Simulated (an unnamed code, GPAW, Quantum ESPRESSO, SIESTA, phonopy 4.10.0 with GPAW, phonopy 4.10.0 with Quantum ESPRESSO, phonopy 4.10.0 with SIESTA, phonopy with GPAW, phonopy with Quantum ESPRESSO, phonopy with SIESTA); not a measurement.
# VSi (Pm-3m): frozen phonons in the unit cell

Aim: the zone-centre modes of VSi (Pm-3m) from the forces on displaced atoms, in more than one program.

Method: DFT PBE, plane waves, GBRV ultrasoft pseudopotentials (first level), in Quantum ESPRESSO 7.5.

Report form: the programs' logs are mostly left out.

The structure was built from a prototype and need not be the compound's stable phase.

## Step 1: The structure

The structure is cubic, space group Pm-3m (No. 221). Conventional cell: a = 3.010 Å, b = 3.010 Å, c = 3.010 Å, α = 90.00°, β = 90.00°, γ = 90.00°. Si has 8 V at 2.61 Å nearest. Nearest to V lie 8 Si at 2.61 Å. Farther neighbours are not listed.

## Step 2: A first look

A cheap run with smearing and empty bands tells whether the crystal has a gap, which sets the smearing width and the k meshes later on.

This step: DFT PBE, scalar-relativistic, plane waves, PAW; PAW set soft_1 (unnamed code).

input.yaml reads:

```yaml
crystal:
  lattice:
    - [3.00978288, 0.0, 0.0]
    - [0.0, 3.00978288, 0.0]
    - [0.0, 0.0, 3.00978288]
  atoms:
    - { symbol: Si, position: [0.0, 0.0, 0.0] }
    - { symbol: V, position: [0.5, 0.5, 0.5] }
kpoints:
  mp_grid: { grid: [6, 6, 6] }
hamiltonian:
  xc: pbe
  pseudopotentials: { kind: paw, paw: { folder: soft_1 } }
scf:
  occupations: { method: gaussian, width: 0.1 }
output:
  forces: true
  stress: true
  eigenvalues: true
```

On the command line:

```console
$ dft run input.yaml --threads 2 --pin off --max-ram 5120MiB --backend cpu --events-out ev --progress --plain --runs-dir out
```

Elapsed: 0.4 s, on 2 threads of Arm Neoverse V2, shared host; peak memory 0.26 GiB.

Numbers from this step:

```yaml
pressure: -6.320 GPa
volume_per_atom: 13.63 Å³
gap_on_the_k_mesh: 0 eV
```

No gap opens on this mesh, so smearing is kept; the start stands at -6.3 GPa.

## Step 3: The level's own cell, Quantum ESPRESSO PBE

A level has its own equilibrium cell, which is sought here; levels that aren't relaxed below take the first one's cell. Plane waves with GBRV ultrasoft potentials: the basis doesn't move with the atoms and converges with the cutoff.

This step: DFT PBE, plane waves, GBRV ultrasoft pseudopotentials (Quantum ESPRESSO 7.5).

relax.py reads:

```python
import os
import numpy as np
from ase.io import read, write
from ase.calculators.espresso import Espresso, EspressoProfile
from ase.constraints import FixSymmetry
from ase.optimize import BFGS
from ase.filters import FrechetCellFilter

def calculator(label):
    return Espresso(profile=EspressoProfile(command='mpirun -n 2 pw.x -nk 2', pseudo_dir=os.path.abspath('pseudo')), directory=label,
                    pseudopotentials={'Si': 'Si.upf', 'V': 'V.upf'}, kpts=(14, 14, 14),
                    input_data=dict(ecutwfc=54.0, ecutrho=324.0, occupations='smearing', smearing='fd', degauss=0.00735, conv_thr=1e-10,
                                    mixing_beta=0.7, electron_maxstep=200, tprnfor=True, tstress=True))

atoms = read('POSCAR')
atoms.set_constraint(FixSymmetry(atoms, symprec=1e-3))
atoms.calc = calculator('relax')
opt = BFGS(FrechetCellFilter(atoms), trajectory='relax.traj')
if not opt.run(fmax=0.002, steps=80):
    raise RuntimeError('relaxation not converged')
print('cell', atoms.cell.cellpar().round(4), 'volume per atom', round(atoms.get_volume() / len(atoms), 4))
```

POSCAR reads:

```
Si V 
 1.0000000000000000
     3.0097828799999999    0.0000000000000000    0.0000000000000000
     0.0000000000000000    3.0097828799999999    0.0000000000000000
     0.0000000000000000    0.0000000000000000    3.0097828799999999
 Si  V  
   1   1
Direct
  0.0000000000000000  0.0000000000000000  0.0000000000000000
  0.5000000000000000  0.5000000000000000  0.5000000000000000
```

On the command line:

```console
$ python relax.py
```

Relaxation path:

```
step  energy less that of the first step (eV)  volume (Å³)
   1                                   0.0000        27.27
   2                                  -0.0087        26.98
   3                                  -0.0185        26.22
   4                                  -0.0185        26.26
```

```
conventional cell, symmetrised  before  after  change
                         a (Å)   3.010  2.972  -1.2 %
                         b (Å)   3.010  2.972  -1.2 %
                         c (Å)   3.010  2.972  -1.2 %
              volume (Å³/atom)   13.63  13.13  -3.7 %
```

Final coordinates:

```xyz
2
Lattice="2.9722 0.0000 0.0000 0.0000 2.9722 0.0000 0.0000 0.0000 2.9722" Properties=species:S:1:pos:R:3 pbc="T T T"
Si    0.0000    0.0000    0.0000
V     1.4861    1.4861    1.4861
```

Numbers from this step:

| Property | Result |
| --- | --- |
| volume per atom | 13.13 Å³ |

The cutoff is raised for this step, since the stress converges more slowly than the forces and a low one would shrink the cell.

## Step 4: Displaced cells, Quantum ESPRESSO PBE (own cell)

At the zone centre all cells move alike, so single atoms of the unit cell are moved, by 0.02 Å along the few directions that symmetry leaves unlike.

forces.py reads:

```python
import os
import numpy as np
from ase.io import read, write
from ase.calculators.espresso import Espresso, EspressoProfile
from glob import glob

def calculator(label):
    return Espresso(profile=EspressoProfile(command='mpirun -n 2 pw.x -nk 2', pseudo_dir=os.path.abspath('pseudo')), directory=label,
                    pseudopotentials={'Si': 'Si.upf', 'V': 'V.upf'}, kpts=(14, 14, 14),
                    input_data=dict(ecutwfc=40.0, ecutrho=240.0, occupations='smearing', smearing='fd', degauss=0.00735, conv_thr=1e-10,
                                    mixing_beta=0.7, electron_maxstep=200, tprnfor=True, tstress=False))

forces = []
for name in sorted(glob('POSCAR-*')):
    atoms = read(name, format='vasp')
    atoms.calc = calculator(name.replace('POSCAR', 'disp'))
    forces.append(atoms.get_forces())
    print(name, 'energy', round(atoms.get_potential_energy(), 6), 'eV  largest force', round(float(abs(forces[-1]).max()), 5), 'eV/A', flush=True)
np.save('forces.npy', np.array(forces))
```

POSCAR reads:

```
Si V 
 1.0000000000000000
     2.9722400999999992    0.0000000000000000    0.0000000000000000
     0.0000000000000000    2.9722400999999992    0.0000000000000000
     0.0000000000000000    0.0000000000000000    2.9722400999999992
 Si  V  
   1   1
Direct
  0.0000000000000000  0.0000000000000000  0.0000000000000000
  0.5000000000000000  0.5000000000000000  0.5000000000000000
```

displace.py reads:

```python
import phonopy
from phonopy.interface.calculator import read_crystal_structure, write_supercells_with_displacements

cell, info = read_crystal_structure('POSCAR', interface_mode='vasp')
ph = phonopy.Phonopy(cell, supercell_matrix=[1, 1, 1], primitive_matrix='P')
ph.generate_displacements(distance=0.02)
write_supercells_with_displacements('vasp', ph.supercell, ph.supercells_with_displacements)
ph.save('phonopy_disp.yaml')
print(len(ph.supercells_with_displacements), 'displaced supercells of', len(ph.supercell), 'atoms')
```

On the command line:

```console
$ python displace.py
$ python forces.py
```

The largest force component is 0.12 eV/Å. The forces are taken at 40 Ry, well under the cutoff of the relaxation, so they carry a larger basis error.

## Step 5: From forces to phonons, Quantum ESPRESSO PBE (own cell)

Forces over shifts give the constants, symmetry fills in the rest, and the drift of the forces is removed so that the acoustic modes vanish at Γ.

phonons.py reads:

```python
import numpy as np
import phonopy

ph = phonopy.load('phonopy_disp.yaml', produce_fc=False, is_nac=False)
f = np.load('forces.npy')
ph.forces = f - f.mean(axis=1, keepdims=True)
ph.produce_force_constants()
ph.symmetrize_force_constants()
ph.run_qpoints([[0, 0, 0]])
print('THz', np.round(ph.qpoints.frequencies[0], 3))
ph.set_irreps([0, 0, 0], degeneracy_tolerance=0.05)
ph.show_irreps()
```

On the command line:

```console
$ python phonons.py
```

Worked out from the results:

```yaml
highest_optical_zone_centre_mode_no_lo_to_term: 301.9 cm⁻¹
lowest_optical_zone_centre_mode: 301.9 cm⁻¹
```

No LO-TO term; unit eigenvectors of the mass-weighted matrix. Modes at Γ, with each element's share of the kinetic energy:

```
mode  frequency (cm⁻¹)  symmetry  Si %  V %
   1               0.0       T1u    36   64
   2               0.0       T1u    36   64
   3               0.0       T1u    36   64
   4             301.9       T1u    64   36
   5             301.9       T1u    64   36
   6             301.9       T1u    64   36
```

Displacements in mode 6 (301.9 cm⁻¹), the largest set to 1:
```
Si1  0.00  1.00  0.00
V2   0.00 -0.55  0.00
```

The lowest optical mode at Γ lies at 302 cm⁻¹.

## Step 6: Forces on displaced atoms, GPAW PBE

Plane waves don't move with the atoms and converge with the cutoff; the PAW setups add fixed atomic parts.

This step: DFT PBE, scalar-relativistic, plane waves, GPAW PAW setups (GPAW 26.7.0).

forces.py reads:

```python
import os
import numpy as np
from ase.io import read, write
from gpaw import GPAW, PW, FermiDirac
from glob import glob
from ase.parallel import parprint, world

def calculator(label):
    return GPAW(mode=PW(600), xc='PBE', kpts={'size': (14, 14, 14), 'gamma': True}, occupations=FermiDirac(0.1),
                convergence={'forces': 1e-4, 'density': 1e-7}, maxiter=200, txt=label + '.txt')

forces = []
for name in sorted(glob('POSCAR-*')):
    atoms = read(name, format='vasp')
    atoms.calc = calculator(name.replace('POSCAR', 'disp'))
    forces.append(atoms.get_forces())
    parprint(name, 'energy', round(atoms.get_potential_energy(), 6), 'eV  largest force', round(float(abs(forces[-1]).max()), 5), 'eV/A', flush=True)
if world.rank == 0:
    np.save('forces.npy', np.array(forces))
```

POSCAR is that of step 4.

displace.py is that of step 4.

On the command line:

```console
$ python displace.py
$ mpirun -n 2 gpaw python forces.py
```

Numbers from this step:

```
net force left over, by displaced cell : 0, 0 eV/Å
```

The largest force component is 0.12 eV/Å.

## Step 7: From forces to phonons, GPAW PBE

phonons.py is that of step 5.

On the command line:

```console
$ python phonons.py
```

Worked out from the results:

* highest optical zone-centre mode (no LO-TO term): 305.7 cm⁻¹
* lowest optical zone-centre mode: 305.7 cm⁻¹

No LO-TO term; unit eigenvectors of the mass-weighted matrix. Modes at Γ, with each element's share of the kinetic energy:

```
mode  frequency (cm⁻¹)  symmetry  Si %  V %
   1               0.0       T1u    36   64
   2               0.0       T1u    36   64
   3               0.0       T1u    36   64
   4             305.7       T1u    64   36
   5             305.7       T1u    64   36
   6             305.7       T1u    64   36
```

The highest optical mode goes from 302 cm⁻¹ in the first level to 306 cm⁻¹ in the same cell.

## Step 8: Side by side: Quantum ESPRESSO PBE GBRV ultrasoft 40 (own cell) and GPAW PBE 600

Both runs label their modes, so like is set beside like.

Worked out from the results:

```
root-mean-square difference : 3.88 cm⁻¹
largest difference          : 3.88 cm⁻¹
```

Optical modes, paired by symmetry label. Frequencies side by side, by row:

```csv
q (reciprocal lattice),mode,Quantum ESPRESSO PBE GBRV ultrasoft 40 (own cell) (cm⁻¹),GPAW PBE 600 (cm⁻¹)
0 0 0,4,301.9,305.7
0 0 0,5,301.9,305.7
0 0 0,6,301.9,305.7
```

The largest difference on the solved modes is 3.9 cm⁻¹, 1.3 % of the first level's highest frequency, on a mode that goes from 302 to 306 cm⁻¹.

## Step 9: Forces on displaced atoms, SIESTA PBE DZP

Strictly confined atomic orbitals (DZP) keep the basis small; forces then carry an error of the basis and a ripple from the real-space grid.

This step: DFT PBE, numerical atomic orbitals (DZP), PseudoDojo norm-conserving pseudopotentials converted to PSML (SIESTA 5.4.2).

forces.py reads:

```python
import os
import numpy as np
from ase.io import read, write
from ase.units import Rydberg
from ase.calculators.siesta import Siesta
from ase.calculators.siesta.parameters import Species
from glob import glob

def calculator(label):
    return Siesta(label='siesta', directory=label, command='mpirun -n 2 siesta < PREFIX.fdf > PREFIX.out', xc='PBE', basis_set='DZP',
                  energy_shift=0.01 * Rydberg, mesh_cutoff=800 * Rydberg, spin='non-polarized', pseudo_path=os.path.abspath('pseudo'), symlink_pseudos=True,
                  species=[Species(symbol=e, basis_set='DZP', pseudopotential=e + '.psml') for e in ['Si', 'V']],
                  fdf_arguments={'kgrid.MonkhorstPack': ['14 0 0 0.0', '0 14 0 0.0', '0 0 14 0.0'], 'SCF.DM.Tolerance': 1e-6, 'MaxSCFIterations': 200, 'SCF.MustConverge': True,
                                 'ElectronicTemperature': '0.1 eV', 'SCF.Mixer.Weight': 0.2, 'SCF.Mixer.History': 8, 'Diag.ParallelOverK': True,
                                 'Grid.CellSampling': ['0.5 0.5 0.0', '0.5 0.0 0.5', '0.0 0.5 0.5']})

forces = []
for name in sorted(glob('POSCAR-*')):
    atoms = read(name, format='vasp')
    atoms.calc = calculator(name.replace('POSCAR', 'disp'))
    forces.append(atoms.get_forces())
    print(name, 'energy', round(atoms.get_potential_energy(), 6), 'eV  largest force', round(float(abs(forces[-1]).max()), 5), 'eV/A', flush=True)
np.save('forces.npy', np.array(forces))
```

POSCAR is that of step 6.

displace.py is that of step 6.

On the command line:

```console
$ python displace.py
$ python forces.py
```

Worked out from the results:

```yaml
net_force_left_over_by_displaced_cell: 0.00114, 9.70e-4 eV/Å
```

The largest force component is 0.13 eV/Å.

## Step 10: Force constants by phonopy, SIESTA PBE DZP

phonons.py is that of step 7.

On the command line:

```console
$ python phonons.py
```

Numbers from this step:

```
highest optical zone-centre mode (no LO-TO term) : 312.6 cm⁻¹
lowest optical zone-centre mode                  : 312.6 cm⁻¹
```

No LO-TO term; unit eigenvectors of the mass-weighted matrix. The modes at Γ (shares of kinetic energy by element, %):

| mode | frequency (cm⁻¹) | symmetry | Si % | V % |
| --- | --- | --- | --- | --- |
| 1 | 0.0 | T1u | 36 | 64 |
| 2 | 0.0 | T1u | 36 | 64 |
| 3 | 0.0 | T1u | 36 | 64 |
| 4 | 312.6 | T1u | 64 | 36 |
| 5 | 312.6 | T1u | 64 | 36 |
| 6 | 312.6 | T1u | 64 | 36 |

The highest optical mode goes from 302 cm⁻¹ in the first level to 313 cm⁻¹ in the same cell.

## Step 11: Side by side: Quantum ESPRESSO PBE GBRV ultrasoft 40 (own cell) and SIESTA PBE DZP

Worked out from the results:

```
root-mean-square difference : 10.78 cm⁻¹
largest difference          : 10.78 cm⁻¹
```

Optical modes, paired by symmetry label. Frequencies side by side, by row:

| q (reciprocal lattice) | mode | Quantum ESPRESSO PBE GBRV ultrasoft 40 (own cell) (cm⁻¹) | SIESTA PBE DZP (cm⁻¹) |
| --- | --- | --- | --- |
| 0 0 0 | 4 | 301.9 | 312.6 |
| 0 0 0 | 5 | 301.9 | 312.6 |
| 0 0 0 | 6 | 301.9 | 312.6 |

The largest difference on the solved modes is 10.8 cm⁻¹, 3.6 % of the first level's highest frequency, on a mode that goes from 302 to 313 cm⁻¹.

## Step 12: Forces on displaced atoms, SIESTA PBE TZP

Strictly confined atomic orbitals (TZP) keep the basis small; forces then carry an error of the basis and a ripple from the real-space grid.

This step: DFT PBE, numerical atomic orbitals (TZP), PseudoDojo norm-conserving pseudopotentials converted to PSML (SIESTA 5.4.2).

Changes to forces.py since step 9:

```diff
@@ -9,5 +9,5 @@
 def calculator(label):
-    return Siesta(label='siesta', directory=label, command='mpirun -n 2 siesta < PREFIX.fdf > PREFIX.out', xc='PBE', basis_set='DZP',
+    return Siesta(label='siesta', directory=label, command='mpirun -n 2 siesta < PREFIX.fdf > PREFIX.out', xc='PBE', basis_set='TZP',
                   energy_shift=0.01 * Rydberg, mesh_cutoff=800 * Rydberg, spin='non-polarized', pseudo_path=os.path.abspath('pseudo'), symlink_pseudos=True,
-                  species=[Species(symbol=e, basis_set='DZP', pseudopotential=e + '.psml') for e in ['Si', 'V']],
+                  species=[Species(symbol=e, basis_set='TZP', pseudopotential=e + '.psml') for e in ['Si', 'V']],
                   fdf_arguments={'kgrid.MonkhorstPack': ['14 0 0 0.0', '0 14 0 0.0', '0 0 14 0.0'], 'SCF.DM.Tolerance': 1e-6, 'MaxSCFIterations': 200, 'SCF.MustConverge': True,
```

POSCAR is that of step 9.

displace.py is that of step 9.

On the command line:

```console
$ python displace.py
$ python forces.py
```

Numbers from this step:

```
net force left over, by displaced cell : 6.00e-5, 9.20e-4 eV/Å
```

The largest force component is 0.13 eV/Å.

## Step 13: From forces to phonons, SIESTA PBE TZP

phonons.py is that of step 10.

On the command line:

```console
$ python phonons.py
```

Worked out from the results:

* highest optical zone-centre mode (no LO-TO term): 308.2 cm⁻¹
* lowest optical zone-centre mode: 308.2 cm⁻¹

No LO-TO term; unit eigenvectors of the mass-weighted matrix. The modes at Γ (shares of kinetic energy by element, %):

| mode | frequency (cm⁻¹) | symmetry | Si % | V % |
| --- | --- | --- | --- | --- |
| 1 | 0.0 | T1u | 36 | 64 |
| 2 | 0.0 | T1u | 36 | 64 |
| 3 | 0.0 | T1u | 36 | 64 |
| 4 | 308.2 | T1u | 64 | 36 |
| 5 | 308.2 | T1u | 64 | 36 |
| 6 | 308.2 | T1u | 64 | 36 |

The highest optical mode goes from 302 cm⁻¹ in the first level to 308 cm⁻¹ in the same cell.

## Step 14: Side by side: Quantum ESPRESSO PBE GBRV ultrasoft 40 (own cell) and SIESTA PBE TZP

Numbers from this step:

```
root-mean-square difference : 6.36 cm⁻¹
largest difference          : 6.36 cm⁻¹
```

Optical modes, paired by symmetry label. Frequencies side by side, by row:

```
q (reciprocal lattice)  mode  Quantum ESPRESSO PBE GBRV ultrasoft 40 (own cell) (cm⁻¹)  SIESTA PBE TZP (cm⁻¹)
                 0 0 0     4                                                     301.9                  308.2
                 0 0 0     5                                                     301.9                  308.2
                 0 0 0     6                                                     301.9                  308.2
```

The largest difference on the solved modes is 6.4 cm⁻¹, 2.1 % of the first level's highest frequency, on a mode that goes from 302 to 308 cm⁻¹.

## Step 15: All levels side by side

Results are set side by side.

Optical modes at the zone centre, no LO-TO term. Levels:

```csv
level,volume (Å³/atom),highest (cm⁻¹),median (cm⁻¹),lowest optical (cm⁻¹),imaginary modes
Quantum ESPRESSO PBE GBRV ultrasoft 40 (own cell),13.13,301.9,301.9,301.9,0
GPAW PBE 600,13.13,305.7,305.7,305.7,0
SIESTA PBE DZP,13.13,312.6,312.6,312.6,0
SIESTA PBE TZP,13.13,308.2,308.2,308.2,0
```

The highest mode spans 301.9 to 312.6 cm⁻¹ over the rows.

## Step 16: What came out

* space group after relaxation: Pm-3m
* highest and lowest optical mode, Quantum ESPRESSO PBE GBRV ultrasoft 40 (own cell): 302 and 302 cm⁻¹
* highest and lowest optical mode, GPAW PBE 600: 306 and 306 cm⁻¹
* highest and lowest optical mode, SIESTA PBE DZP: 313 and 313 cm⁻¹
* highest and lowest optical mode, SIESTA PBE TZP: 308 and 308 cm⁻¹
* highest optical zone-centre mode (no LO-TO term) (first level): 301.9 cm⁻¹

With Quantum ESPRESSO PBE the optical modes of VSi at the zone centre lie at 302 cm⁻¹, so it is stable at Γ. In the first level's cell, GPAW PBE 600 misses Quantum ESPRESSO PBE GBRV ultrasoft 40 by 1.3 %, and SIESTA PBE DZP, the farthest, misses it by 3.6 % of its highest frequency (root mean square). Of the further levels GPAW PBE 600 and SIESTA PBE TZP stand closest, 0.82 % apart by the same measure, nearer to each other than either is to the first. No row of the table has an imaginary mode at the zone centre; other wavevectors were not solved. These are harmonic frequencies at zero temperature: anharmonic shifts and linewidths and thermal expansion are left out. In a metal the frequencies hang on the k mesh and the smearing, most of all near Kohn anomalies. The runs are without spin polarisation, although the cell has an odd electron count or an open d or f shell, so a magnetic state was not tested. The structure is a hypothetical one, built on a prototype. The electrons are smeared by 0.1 eV in the forces, which acts like an electron temperature; in a metal or semimetal, modes can move by several per cent with it and with the k mesh.

[Host names and launcher messages were left out of these logs when they were recorded.]

[Logs are printed without paths, hosts, clocks, repeated set-up lines and the standing remarks that a program may print on its own settings, such as how far it seeks lower states.]

[Hosts, paths, dates, database ids (printed as entryN), source tags and the programs' standing remarks are cut or masked in the printed files.]
